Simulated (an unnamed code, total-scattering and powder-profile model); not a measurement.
**Reading a pair distribution function**

The sample is crystalline CdNi2N2. G(r) = 4πr[ρ(r) − ρ₀] is calculated in real space: each pair gives a Gaussian of variance (Ui + Uj)(1 − δ₂/r² + Qbroad²r²) and weight bi bj/⟨b⟩², damped by exp(−(Qdamp r)²/2) and cut at Qmax. Settings: X-ray weights (bi = Z), Uiso Cd 0.0026, Ni 0.0034, N 0.0045 Å², Qmax 20 Å⁻¹, Qdamp 0.045 Å⁻¹, Qbroad 0.01 Å⁻¹, δ₂ 2.5 Å², r up to 12.0 Å.

```text
 0.90  -0.63   1.00  -1.23   1.10  -1.07   1.20  -0.85
 1.30  -1.49   1.40  -1.46   1.50  -1.03   1.60  -1.79
 1.70  -1.94   1.80   0.09   1.90   1.36   2.00  -0.06
 2.10  -1.44   2.20  -1.13   2.30  -1.61   2.40  -3.13
 2.50  -1.84   2.60   1.19   2.70   0.64   2.80   0.12
 2.90   5.89   3.00   9.47   3.10   2.30   3.20  -4.86
 3.30  -3.21   3.40  -1.75   3.50  -3.76   3.60  -0.93
 3.70   4.31   3.80   3.25   3.90  -1.29   4.00  -3.35
 4.10  -3.20   4.20  -1.57   4.30   0.00   4.40  -1.57
 4.50  -4.28   4.60  -2.69   4.70   4.10   4.80  10.07
 4.90   6.82   5.00  -3.53   5.10  -6.13   5.20   3.19
 5.30   9.38   5.40   4.35   5.50  -2.69   5.60  -4.73
 5.70  -3.66   5.80  -1.80   5.90   0.43   6.00   3.20
 6.10   4.16   6.20   0.03   6.30  -4.15   6.40  -2.57
 6.50  -2.05   6.60  -6.10   6.70  -5.91   6.80  -3.30
 6.90  -5.55   7.00  -2.56   7.10   8.65   7.20   9.19
 7.30  -0.89   7.40  -0.30   7.50   8.26   7.60   6.82
 7.70  -2.01   7.80  -6.62   7.90  -3.58   8.00   5.64
 8.10  10.87   8.20   3.92   8.30  -3.53   8.40  -1.67
 8.50  -0.86   8.60  -5.59   8.70  -5.86   8.80  -1.21
 8.90   0.23   9.00  -1.76   9.10  -2.49   9.20  -1.07
 9.30  -1.69   9.40  -5.55   9.50  -3.15   9.60   8.56
 9.70  13.26   9.80   4.88   9.90  -1.17  10.00  -2.11
10.10  -6.82  10.20  -7.74  10.30   0.26  10.40   4.86
10.50   4.63  10.60   6.93  10.70   5.07  10.80  -2.42
10.90  -4.06  11.00  -2.25  11.10  -4.99  11.20  -6.11
11.30  -4.37  11.40  -6.13  11.50  -5.04  11.60   3.02
11.70   7.67  11.80   6.88
```
(pairs of r in Å and G in Å⁻²)

**Question.** Assign the peaks at low r and give the coordination.

| maximum (Å) | G (Å⁻²) | heaviest pairs near it |
| --- | --- | --- |
| 1.89 | 1.4 | Ni–N 1.897 Å, 4 per Ni on average |
| 2.63 | 1.5 | Ni–Ni 2.673 Å, 4 per Ni on average |
| 2.98 | 9.6 | Cd–Ni 2.973 Å, 8 per Cd on average |
| 3.73 | 4.8 | Cd–Cd 3.780 Å, 4 per Cd on average; Ni–Ni 3.780 Å, 4 per Ni on average; Cd–N 3.628 Å, 8 per Cd on average |

Weights bi bj/⟨b⟩² an atom pair: Cd–Cd 4.14, Cd–Ni 2.41, Cd–N 0.60, Ni–Ni 1.41, Ni–N 0.35, N–N 0.09.

Further pairs under 3.3 Å, not among the heaviest above: Cd–N 2.138 Å, 2 per Cd; N–N 2.691 Å, 4 per N.

Below the shortest distance G follows −4πρ₀r with ρ₀ = 0.0762 Å⁻³, a slope of -0.958 Å⁻³. The cut at Qmax adds ripples of period 2π/Qmax = 0.31 Å.

The structure:

Space group I4/mmm (no. 139), a = 3.7801 Å, c = 9.1813 Å.

| site | atom | x | y | z |
| --- | --- | --- | --- | --- |
| 2a | Cd | 0 | 0 | 0 |
| 4d | Ni | 1/2 | 0 | 1/4 |
| 4e | N | 0 | 0 | 0.2329 |

A made-up structure: cell and coordinates come from a PBEsol relaxation of a made-up starting structure.

The run (unnamed code, cell relaxation, PBEsol, spin-polarised, CdNi2N2, 5 atoms, k-mesh 11×11×11, cutoff 420 eV) took 2.4 min on 4 threads of Arm Neoverse V2, shared host.

[Logs are printed without paths, hosts, clocks, repeated set-up lines and the standing remarks that a program may print on its own settings, such as how far it seeks lower states.]

[A formula made up here can match a known compound.]
